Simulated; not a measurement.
# Gaps and decay in SnSe2/CdBr2 stacks, part 4 of 5

Aim: gap, minibands and decay constants of SnSe2/CdBr2 superlattices of several periods. The crystals are SnSe2 1T layers and CdBr2 1T layers, on a common net of side 3.84 Å (+0.0 % and -4.0 % against typed lattice constants near PBE's). Layer spacings come from each crystal relaxed along the normal on that net, and the joins take the mean spacing. The stacks are then relaxed. The first steps treat the bulk crystals alone. r2SCAN has lattice constants of its own, so the true strain differs.

r2SCAN+D3(BJ) DFT, plane waves, PAW files (the session's first sound run).

So far, gap on path (eV): step 3 (band edges, strain 0, crystal SnSe2 1T layers) 0.890; step 5 (the bulk crystal and its band edges, strain -0.04, crystal CdBr2 1T layers) 3.51; step 7 (band edges of the superlattice, atomic layers of each crystal 9×3) 1.05.

**9. Relaxation, stack SnSe2 3 / CdBr2 12, atomic layers of each crystal 3×12**

This step: r2SCAN+D3(BJ) DFT, plane waves, PAW files.

System of this step: SnSe2 (3) / CdBr2 (12). The cell holds 15 atoms: 2 Se, 1 Sn, 8 Br and 4 Cd. Cell: a = 3.840 Å, b = 3.840 Å, c = 32.179 Å, α = 90.0°, β = 90.0°, γ = 120.0°. Regions: 0: SnSe2, 3 atoms (2 Se and 1 Sn); 1: CdBr2, 12 atoms (8 Br and 4 Cd). The structure's axis is c.

The stack is relaxed at a fixed cell, since the spacings at the joins were only estimated. The total length stays as laid.

The input, input.yaml:

```yaml
crystal:
  lattice:
    - [3.84, 0.0, 0.0]
    - [-1.92, 3.3255375505, 0.0]
    - [0.0, 0.0, 32.1793003436]
  atoms:
    - { symbol: Se, position: [0.3333333333, 0.6666666667, 0.0] }
    - { symbol: Sn, position: [0.0, 0.0, 0.0487345717] }
    - { symbol: Se, position: [0.6666666667, 0.3333333333, 0.0974691435] }
    - { symbol: Br, position: [0.3333333333, 0.6666666667, 0.1950875404] }
    - { symbol: Cd, position: [0.0, 0.0, 0.245972661] }
    - { symbol: Br, position: [0.6666666667, 0.3333333333, 0.2968577817] }
    - { symbol: Br, position: [0.3333333333, 0.6666666667, 0.3969288142] }
    - { symbol: Cd, position: [0.0, 0.0, 0.4478139348] }
    - { symbol: Br, position: [0.6666666667, 0.3333333333, 0.4986990555] }
    - { symbol: Br, position: [0.3333333333, 0.6666666667, 0.598770088] }
    - { symbol: Cd, position: [0.0, 0.0, 0.6496552086] }
    - { symbol: Br, position: [0.6666666667, 0.3333333333, 0.7005403293] }
    - { symbol: Br, position: [0.3333333333, 0.6666666667, 0.8006113618] }
    - { symbol: Cd, position: [0.0, 0.0, 0.8514964824] }
    - { symbol: Br, position: [0.6666666667, 0.3333333333, 0.9023816031] }
kpoints:
  mp_grid: { grid: [8, 8, 2] }
scf:
  occupations: { method: fixed }
  max_iter: 120
hamiltonian:
  xc: r2scan
  dispersion: d3bj
output:
  eigenvalues: false
  forces: true
relax:
  f_tol: 0.02
  max_steps: 40
```

Run with:

```bash
dft run input.yaml --threads 4 --pin off --max-ram 10240MiB --backend cpu --events-out ev --progress --plain --runs-dir out
```

Numbers of over 12 decimals in the logs are rounded to 6 here.

What it wrote:

```text
[...]
Crystal: 15 atoms, lattice volume = 410.932 Å³
Basis set: ecut = 500 eV, 10287 PW (Γ), exchange–correlation on 120×120×960 points (64 copies of the dense FFT grid, shifted against one another)
Bands: 110, of which v1, the nominal top of the filled ones, is band 91 counted from 1 (90 counted from 0)
Symmetry: 12 space group operations
[...]
k-points: 20 of 128
[...]
SCF iter   1: F=—  HF=-72426.266785 eV  |F-HF|=—  |Δ(HF+E_count)|=         —  Δρ=5.33e-3  dr2=1.67e-1  dr2_τ=8.72e-2  ethr=1.77e-3  ⟨swp⟩=5.2  Hψ=7145  notcnv=0  defer=319
[...]
SCF iter   6: F=-72426.329110 eV  HF=-72426.329110 eV  |F-HF|=1.34e-7  |Δ(HF+E_count)|=   4.62e-6  Δρ=1.11e-5  dr2=7.08e-7  dr2_τ=7.80e-8  ethr=4.51e-9  ⟨swp⟩=3.0  Hψ=7749  notcnv=0
SCF 1 converged in 6 iterations: F = -72426.329110 eV  dr2 = 7.08e-7
[...]
relax step   1: F+E_penalty+E_count = -72426.32910965 eV  Δ(F+E_penalty+E_count) = +0.000e0 eV  max|allowed force component| = 2.481e-2 eV/Å  Δτ_max = 0.0000 Å  (6 SCF iters, dr2 threshold 1.00e-5 eV, accepted)
[...]
SCF iter   8: F=-72426.327099 eV  HF=-72426.327099 eV  |F-HF|=7.55e-9  |Δ(HF+E_count)|=   2.81e-8  Δρ=3.24e-6  dr2=4.13e-8  dr2_τ=2.27e-9  ethr=5.49e-11  ⟨swp⟩=5.0  Hψ=7416  notcnv=0
SCF 2 converged in 8 iterations: F = -72426.327099 eV  dr2 = 4.13e-8
relax step   2: F+E_penalty+E_count = -72426.32709859 eV  Δ(F+E_penalty+E_count) = +2.011e-3 eV  max|allowed force component| = 8.866e-2 eV/Å  Δτ_max = 0.0881 Å  (8 SCF iters, rejected (line search))
SCF iter   1: F=—  HF=-72426.019259 eV  |F-HF|=—  |Δ(HF+E_count)|=         —  Δρ=3.77e-3  dr2=5.19e-2  dr2_τ=8.14e-1  ethr=2.66e-4  ⟨swp⟩=5.2  Hψ=5589  notcnv=0  defer=334
[...]
SCF iter   7: F=-72426.329863 eV  HF=-72426.329863 eV  |F-HF|=2.23e-8  |Δ(HF+E_count)|=   3.39e-7  Δρ=3.53e-6  dr2=4.97e-8  dr2_τ=2.73e-9  ethr=5.49e-11  ⟨swp⟩=3.2  Hψ=9018  notcnv=0
SCF 3 converged in 7 iterations: F = -72426.329863 eV  dr2 = 4.97e-8
relax step   3: F+E_penalty+E_count = -72426.32986308 eV  Δ(F+E_penalty+E_count) = -7.534e-4 eV  max|allowed force component| = 1.364e-2 eV/Å  Δτ_max = 0.0429 Å  (7 SCF iters, accepted)
SCF iter   1: F=—  HF=-72426.240994 eV  |F-HF|=—  |Δ(HF+E_count)|=         —  Δρ=2.00e-3  dr2=1.47e-2  dr2_τ=2.28e-1  ethr=7.90e-5  ⟨swp⟩=5.4  Hψ=4933  notcnv=0  defer=339
[...]
SCF iter   7: F=-72426.329838 eV  HF=-72426.329838 eV  |F-HF|=2.07e-9  |Δ(HF+E_count)|=   8.87e-8  Δρ=1.48e-6  dr2=8.34e-9  dr2_τ=5.18e-10  ethr=5.49e-11  ⟨swp⟩=4.3  Hψ=7102  notcnv=0
SCF 4 converged in 7 iterations: F = -72426.329838 eV  dr2 = 8.34e-9
relax step   4: F+E_penalty+E_count = -72426.32983808 eV  Δ(F+E_penalty+E_count) = +2.501e-5 eV  max|allowed force component| = 1.390e-2 eV/Å  Δτ_max = 0.0269 Å  (7 SCF iters, accepted)
[...]
SCF iter   2: F=-72426.329838 eV  HF=-72426.329838 eV  |F-HF|=1.02e-9  |Δ(HF+E_count)|=  8.73e-11  Δρ=5.55e-7  dr2=1.90e-9  dr2_τ=9.02e-11  ethr=4.47e-12  ⟨swp⟩=3.9  Hψ=5309  notcnv=0
SCF 5 converged in 2 iterations: F = -72426.329838 eV  dr2 = 1.90e-9
SCF converged after 2 iterations
Free energy (F): -72426.329838 eV
[...]
Internal energy: -72426.329838 eV  (E = F + TS)
E sigma→0 (E₀):  -72426.329838 eV
Fermi energy:    5.844499 eV
[...]
--- Forces (eV/Å), atoms counted from 1 ---
  atom   1  Se     0.00000000     0.00000000     0.00331726
  atom   2  Sn     0.00000000     0.00000000     0.00000000
  atom   3  Se     0.00000000    -0.00000000    -0.00331726
  atom   4  Br    -0.00000000     0.00000000    -0.00323861
  atom   5  Cd    -0.00000000    -0.00000000    -0.00078547
  atom   6  Br     0.00000000    -0.00000000    -0.00742087
  atom   7  Br     0.00000000     0.00000000     0.00207115
  atom   8  Cd     0.00000000     0.00000000     0.00048984
  atom   9  Br     0.00000000    -0.00000000     0.01388809
  atom  10  Br     0.00000000     0.00000000    -0.01388809
  atom  11  Cd    -0.00000000    -0.00000000    -0.00048984
  atom  12  Br     0.00000000    -0.00000000    -0.00207115
  atom  13  Br     0.00000000     0.00000000     0.00742087
  atom  14  Cd     0.00000000     0.00000000     0.00078547
  atom  15  Br    -0.00000000    -0.00000000     0.00323861
  max |Σ_I F_I| component: 2.78e-17 eV/Å
--- Relaxed structure (4 steps of the walk, 3 accepted, 0 SCFs on fresh bases) ---
  F+E_penalty+E_count = -72426.32983808 eV   max|allowed force component| = 1.390e-2 eV/Å
  atoms:
    - { symbol: Se, position: [0.333333, 0.666667, 1.3654118142891004e-5] }
    - { symbol: Sn, position: [0, 0, 0.048735] }
    - { symbol: Se, position: [0.666667, 0.333333, 0.097455] }
    - { symbol: Br, position: [0.333333, 0.666667, 0.196670] }
    - { symbol: Cd, position: [1.649467517611607e-18, 0, 0.247508] }
    - { symbol: Br, position: [0.666667, 0.333333, 0.298349] }
    - { symbol: Br, position: [0.333333, 0.666667, 0.397051] }
    - { symbol: Cd, position: [0, 0, 0.447870] }
    - { symbol: Br, position: [0.666667, 0.333333, 0.498686] }
    - { symbol: Br, position: [0.333333, 0.666667, 0.598784] }
    - { symbol: Cd, position: [0, 0, 0.649599] }
    - { symbol: Br, position: [0.666667, 0.333333, 0.700418] }
    - { symbol: Br, position: [0.333333, 0.666667, 0.799120] }
    - { symbol: Cd, position: [-1.6494675176116075e-18, 0, 0.849961] }
    - { symbol: Br, position: [0.666667, 0.333333, 0.900799] }
[...]
```

The job ended after 49 s (4 threads of Intel Xeon Platinum 8488C (Sapphire Rapids), shared host; peak memory 2.7 GiB; 3.2 min of CPU time).

Step by step:

| step | energy less that of the first step (eV) | largest force component (eV/Å) |
| --- | --- | --- |
| 1 | 0.0000 | 0.0248 |
| 2 | 0.0020 | 0.0887 |
| 3 | -0.0008 | 0.0136 |
| 4 | -0.0007 | 0.0139 |

Relaxation step 2 was tried and not accepted.

Forces are held to the 12 operations that the run works with; a distortion that breaks them can't arise in this run.

The atoms that moved most (Å):

| atom | dx | dy | dz | length |
| --- | --- | --- | --- | --- |
| Br15 | 0.000 | 0.000 | -0.051 | 0.051 |
| Br4 | 0.000 | 0.000 | 0.051 | 0.051 |
| Cd5 | 0.000 | 0.000 | 0.049 | 0.049 |
| Cd14 | 0.000 | 0.000 | -0.049 | 0.049 |
| Br13 | 0.000 | 0.000 | -0.048 | 0.048 |
| Br6 | 0.000 | 0.000 | 0.048 | 0.048 |

Final coordinates:

```cif
data_structure
_symmetry_space_group_name_H-M 'P 1'
_symmetry_Int_Tables_number 1
_cell_length_a 3.8400
_cell_length_b 3.8400
_cell_length_c 32.1793
_cell_angle_alpha 90.000
_cell_angle_beta 90.000
_cell_angle_gamma 120.000
_cell_volume 410.93
loop_
_atom_site_label
_atom_site_type_symbol
_atom_site_fract_x
_atom_site_fract_y
_atom_site_fract_z
_atom_site_occupancy
Se1 Se 0.33333 0.66667 0.00001 1
Sn2 Sn 0.00000 0.00000 0.04873 1
Se3 Se 0.66667 0.33333 0.09746 1
Br4 Br 0.33333 0.66667 0.19667 1
Cd5 Cd 0.00000 0.00000 0.24751 1
Br6 Br 0.66667 0.33333 0.29835 1
Br7 Br 0.33333 0.66667 0.39705 1
Cd8 Cd 0.00000 0.00000 0.44787 1
Br9 Br 0.66667 0.33333 0.49869 1
Br10 Br 0.33333 0.66667 0.59878 1
Cd11 Cd 0.00000 0.00000 0.64960 1
Br12 Br 0.66667 0.33333 0.70042 1
Br13 Br 0.33333 0.66667 0.79912 1
Cd14 Cd 0.00000 0.00000 0.84996 1
Br15 Br 0.66667 0.33333 0.90080 1
```

Numbers from this step:

```yaml
free_energy: -72426.3298 eV
fermi_energy: 5.844 eV
```

The largest force component on a free atom ends at 0.014 eV/Å.

**10. Band edges of the superlattice, atomic layers of each crystal 3×12**

This step: r2SCAN DFT, plane waves, PAW files.

Another period, with its own band edges.

The input, input.yaml:

```yaml
crystal:
  lattice:
    - [3.84, 0.0, 0.0]
    - [-1.92, 3.3255375505, 0.0]
    - [0.0, 0.0, 32.1793003436]
  atoms:
    - { symbol: Se, position: [0.3333333333, 0.6666666667, 1.36541e-05] }
    - { symbol: Sn, position: [0.0, 0.0, 0.0487345717] }
    - { symbol: Se, position: [0.6666666667, 0.3333333333, 0.0974554893] }
    - { symbol: Br, position: [0.3333333333, 0.6666666667, 0.1966698464] }
    - { symbol: Cd, position: [0.0, 0.0, 0.2475080513] }
    - { symbol: Br, position: [0.6666666667, 0.3333333333, 0.2983488232] }
    - { symbol: Br, position: [0.3333333333, 0.6666666667, 0.3970512401] }
    - { symbol: Cd, position: [0.0, 0.0, 0.4478700923] }
    - { symbol: Br, position: [0.6666666667, 0.3333333333, 0.4986855404] }
    - { symbol: Br, position: [0.3333333333, 0.6666666667, 0.5987836031] }
    - { symbol: Cd, position: [0.0, 0.0, 0.6495990512] }
    - { symbol: Br, position: [0.6666666667, 0.3333333333, 0.7004179034] }
    - { symbol: Br, position: [0.3333333333, 0.6666666667, 0.7991203203] }
    - { symbol: Cd, position: [0.0, 0.0, 0.8499610921] }
    - { symbol: Br, position: [0.6666666667, 0.3333333333, 0.900799297] }
kpoints:
  mp_grid: { grid: [8, 8, 2] }
  band_path: { path: [VBM, CBM], npoints: 24 }
scf:
  occupations: { method: fixed }
  max_iter: 120
hamiltonian:
  xc: r2scan
output:
  eigenvalues: true
  write_potential: true
  write_density: true
  volumetric_format: npy
```

What it wrote:

```text
[...]
Crystal: 15 atoms, lattice volume = 410.932 Å³
Basis set: ecut = 500 eV, 10287 PW (Γ), exchange–correlation on 120×120×960 points (64 copies of the dense FFT grid, shifted against one another)
Bands: 110, of which v1, the nominal top of the filled ones, is band 91 counted from 1 (90 counted from 0)
Symmetry: 12 space group operations
[...]
k-points: 20 of 128
[...]
SCF iter   1: F=—  HF=-72424.145613 eV  |F-HF|=—  |Δ(HF+E_count)|=         —  Δρ=5.33e-3  dr2=1.68e-1  dr2_τ=8.73e-2  ethr=1.77e-3  ⟨swp⟩=5.1  Hψ=7394  notcnv=0  defer=317
[...]
SCF iter   7: F=-72424.208744 eV  HF=-72424.208744 eV  |F-HF|=1.57e-8  |Δ(HF+E_count)|=   1.51e-7  Δρ=4.49e-6  dr2=7.59e-8  dr2_τ=4.71e-9  ethr=5.49e-11  ⟨swp⟩=15.4  Hψ=11604  notcnv=0
SCF 1 converged in 7 iterations: F = -72424.208744 eV  dr2 = 7.59e-8
[...]
SCF converged after 7 iterations
Free energy (F): -72424.208744 eV
[...]
Internal energy: -72424.208744 eV  (E = F + TS)
E sigma→0 (E₀):  -72424.208744 eV
Fermi energy:    5.844566 eV
[...]
--- Band table (eV; the first three rows and the last of 20) ---
  k-point 0: bands = [... 87 lower, 5.3327, 5.3327, 5.7445, 5.7445, 7.8519, 8.5574, 8.8143, 9.3063, ... 15 higher]
  k-point 1: bands = [... 87 lower, 5.3327, 5.3327, 5.7445, 5.7445, 7.8619, 8.4944, 8.9310, 9.1839, ... 15 higher]
  k-point 2: bands = [... 87 lower, 4.8884, 5.0363, 5.2542, 5.8446, 8.4500, 9.0527, 9.2747, 9.4919, ... 15 higher]
  k-point 19: bands = [... 87 lower, 4.3239, 4.3842, 5.0411, 5.2420, 8.0124, 9.3865, 9.5204, 9.6547, ... 15 higher]
```

Elapsed: 2.6 min, on 4 threads; peak memory 2.7 GiB.

Numbers from this step:

```yaml
free_energy: -72424.2087 eV
fermi_energy: 5.845 eV
gap_on_the_k_mesh: 1.195 eV
gap_on_path: 1.194 eV, by band count; negative where bands overlap
edge_places_on_path: 0, 1.212 1/A along the path
```

Electronic bands along the path, in eV, zero at the Fermi level (highest filled level under fixed occupations); v1 is the highest filled band, c1 the lowest empty one:

| point | v4 | v3 | v2 | v1 | c1 | c2 | c3 | c4 |
| --- | --- | --- | --- | --- | --- | --- | --- | --- |
| VBM | -1.00 | -0.88 | -0.59 | 0.00 | 2.63 | 3.29 | 3.44 | 3.73 |
| halfway | -1.11 | -1.08 | -0.56 | -0.02 | 2.58 | 3.56 | 3.70 | 3.80 |
| CBM | -1.28 | -1.22 | -0.66 | -0.31 | 1.19 | 3.11 | 3.12 | 3.28 |

The searched edges give 1.19 eV, as on the mesh.

For the gap on path, step 7 gave 1.05 eV; this run, with 15 atoms and atomic layers of each crystal 3×12, gives 1.19 eV.

**11. Minibands and complex bands along the stacking, atomic layers of each crystal 3×12**

This step: r2SCAN DFT, plane waves, PAW files; complex bands by layer matching along the plane's normal.

The whole cell is now the period, so open channels are minibands and Im kz is the decay through the stack.

Edit input.yaml of step 10 so:

```diff
@@ -23,3 +23,2 @@
   mp_grid: { grid: [8, 8, 2] }
-  band_path: { path: [VBM, CBM], npoints: 24 }
 scf:
@@ -31,4 +30,6 @@
   eigenvalues: true
-  write_potential: true
-  write_density: true
-  volumetric_format: npy
+  transmission:
+    leads: [[0, 0]]
+    kpoints: [[0.0, 0.0], [0.0, -0.5]]
+    e_range: [-1.5, 2.69]
+    de: 0.06
```

What it wrote:

```text
[...]
Crystal: 15 atoms, lattice volume = 410.932 Å³
Basis set: ecut = 500 eV, 10287 PW (Γ), exchange–correlation on 120×120×960 points (64 copies of the dense FFT grid, shifted against one another)
Bands: 110, of which v1, the nominal top of the filled ones, is band 91 counted from 1 (90 counted from 0)
Symmetry: 12 space group operations
[...]
k-points: 20 of 128
[...]
SCF iter   1: F=—  HF=-72424.145613 eV  |F-HF|=—  |Δ(HF+E_count)|=         —  Δρ=5.33e-3  dr2=1.68e-1  dr2_τ=8.73e-2  ethr=1.77e-3  ⟨swp⟩=5.1  Hψ=7394  notcnv=0  defer=317
[...]
SCF iter   7: F=-72424.208744 eV  HF=-72424.208744 eV  |F-HF|=1.57e-8  |Δ(HF+E_count)|=   1.51e-7  Δρ=4.49e-6  dr2=7.59e-8  dr2_τ=4.71e-9  ethr=5.49e-11  ⟨swp⟩=15.4  Hψ=11604  notcnv=0
SCF 1 converged in 7 iterations: F = -72424.208744 eV  dr2 = 7.59e-8
[...]
transmission: 54 of 108 steps passed
transmission: 108 of 108 steps passed
SCF converged after 7 iterations
Free energy (F): -72424.208744 eV
[...]
Internal energy: -72424.208744 eV  (E = F + TS)
E sigma→0 (E₀):  -72424.208744 eV
Fermi energy:    5.844566 eV
[...]
--- Band table (eV; the first three rows and the last of 20) ---
  k-point 0: bands = [... 87 lower, 5.3327, 5.3327, 5.7445, 5.7445, 7.8519, 8.5574, 8.8143, 9.3063, ... 15 higher]
  k-point 1: bands = [... 87 lower, 5.3327, 5.3327, 5.7445, 5.7445, 7.8619, 8.4944, 8.9310, 9.1839, ... 15 higher]
  k-point 2: bands = [... 87 lower, 4.8884, 5.0363, 5.2542, 5.8446, 8.4500, 9.0527, 9.2747, 9.4919, ... 15 higher]
  k-point 19: bands = [... 87 lower, 4.3239, 4.3842, 5.0411, 5.2420, 8.0124, 9.3865, 9.5204, 9.6547, ... 15 higher]
--- Transmission ---
  basis      : 127 plane waves across, 54 finite elements along
  points     : 2, as listed
[...]
channels       : 0.000000e0 a spin
    conductance    : none, crystal 0 has no channel at the energies, or these end too early or step too widely for 300 K: set another output.transmission.e_range or a lower de, or, where they end at an eighth of basis.ecutwfc, a higher one
    slowest decay  : 0.2357 /Å at (0.0000, 0.0000)
```

Elapsed: 34 s, on 4 threads; peak memory 2.7 GiB.

This step gave:

| Quantity | Value |
| --- | --- |
| decay constant at the filling level, zone centre | 0.2357 Å⁻¹ |
| decay constant at the filling level, slowest listed point | 0.2357 Å⁻¹ |

Lower lead, k parallel (0, 0); values up to 0.56 1/Å, a degenerate pair printed once or twice; energies at which all values exceed this have no row. The Im kz of the slowest decaying states by energy, zero at the highest filled level on the SCF mesh:

| energy (eV) | decay 1 (Å⁻¹) | decay 2 (Å⁻¹) |
| --- | --- | --- |
| -1.50 | 0.106 | 0.166 |
| -1.38 | 0.125 | 0.336 |
| -1.20 | 0.140 | 0.310 |
| -1.08 | 0.0777 | 0.144 |
| -0.90 | 0.135 | 0.360 |
| -0.78 | 0.0875 | 0.428 |
| -0.66 | 0.138 | 0.457 |
| -0.48 | 0.179 | 0.452 |
| -0.36 | 0.195 | 0.516 |
| -0.24 | 0.206 | 0.538 |
| -0.06 | 0.219 | 0.541 |
| 0.00 | 0.222 | - |
| 0.06 | 0.225 | - |
| 0.24 | 0.231 | - |
| 0.36 | 0.234 | - |
| 0.48 | 0.235 | - |
| 0.66 | 0.235 | - |
| 0.78 | 0.234 | - |
| 0.90 | 0.231 | - |
| 1.08 | 0.225 | - |
| 1.20 | 0.219 | - |
| 1.38 | 0.207 | - |
| 1.50 | 0.197 | - |
| 1.62 | 0.183 | - |
| 1.80 | 0.154 | - |
| 1.92 | 0.120 | - |
| 2.04 | 0.0719 | - |
| 2.22 | 0.114 | - |
| 2.34 | 0.111 | - |
| 2.52 | 0.0840 | - |
| 2.64 | 0.0265 | - |

Lower lead, k parallel (0, -0.5); values up to 0.56 1/Å, a degenerate pair printed once or twice; energies at which all values exceed this have no row. Table of Im kz of the slowest decaying states by energy, zero at the highest filled level on the SCF mesh:

| energy (eV) | decay 1 (Å⁻¹) | decay 2 (Å⁻¹) | decay 3 (Å⁻¹) |
| --- | --- | --- | --- |
| -1.50 | 0.126 | 0.166 | 0.180 |
| -1.38 | 0.0519 | 0.187 | 0.223 |
| -1.26 | 0.0656 | 0.222 | 0.244 |
| -1.14 | 0.192 | 0.247 | 0.257 |
| -1.08 | 0.235 | 0.256 | 0.261 |
| -0.96 | 0.265 | 0.272 | 0.291 |
| -0.84 | 0.263 | 0.283 | 0.327 |
| -0.72 | 0.241 | 0.289 | 0.352 |
| -0.60 | 0.265 | 0.284 | 0.368 |
| -0.48 | 0.298 | 0.374 | - |
| -0.36 | 0.312 | 0.354 | - |
| -0.24 | 0.321 | 0.384 | - |
| -0.18 | 0.325 | 0.410 | - |
| -0.06 | 0.331 | 0.444 | - |
| 0.00 | 0.334 | 0.456 | - |
| 0.06 | 0.336 | 0.468 | - |
| 0.18 | 0.339 | 0.487 | - |
| 0.30 | 0.341 | 0.503 | - |
| 0.42 | 0.342 | 0.517 | - |
| 0.54 | 0.341 | 0.528 | - |
| 0.60 | 0.341 | 0.534 | - |
| 0.72 | 0.338 | 0.544 | - |
| 0.84 | 0.334 | 0.552 | - |
| 0.96 | 0.327 | 0.560 | - |
| 1.08 | 0.298 | 0.332 | - |
| 1.20 | 0.195 | 0.336 | - |
| 1.32 | 0.288 | 0.337 | - |
| 1.38 | 0.298 | 0.336 | - |
| 1.50 | 0.308 | 0.334 | - |
| 1.62 | 0.314 | 0.331 | - |
| 1.74 | 0.316 | 0.327 | - |
| 1.86 | 0.317 | 0.321 | - |
| 1.98 | 0.314 | 0.316 | - |
| 2.10 | 0.307 | 0.313 | - |
| 2.22 | 0.297 | 0.309 | - |
| 2.28 | 0.292 | 0.307 | - |
| 2.40 | 0.280 | 0.300 | - |
| 2.52 | 0.267 | 0.292 | - |
| 2.64 | 0.251 | 0.281 | - |

At +0.60 eV, the grid energy nearest the filling level (the middle of the gap on the SCF mesh), the slowest state at the listed wavevectors decays with κ = 0.236 Å⁻¹, its amplitude falling by e over 4.2 Å.

(Continued in part 5 of 5.)

[Logs are printed without paths, hosts, clocks, repeated set-up lines and the standing remarks that a program may print on its own settings, such as how far it seeks lower states.]

[Hosts, paths, dates, database ids (printed as entryN), source tags and the programs' standing remarks are cut or masked in the printed files.]
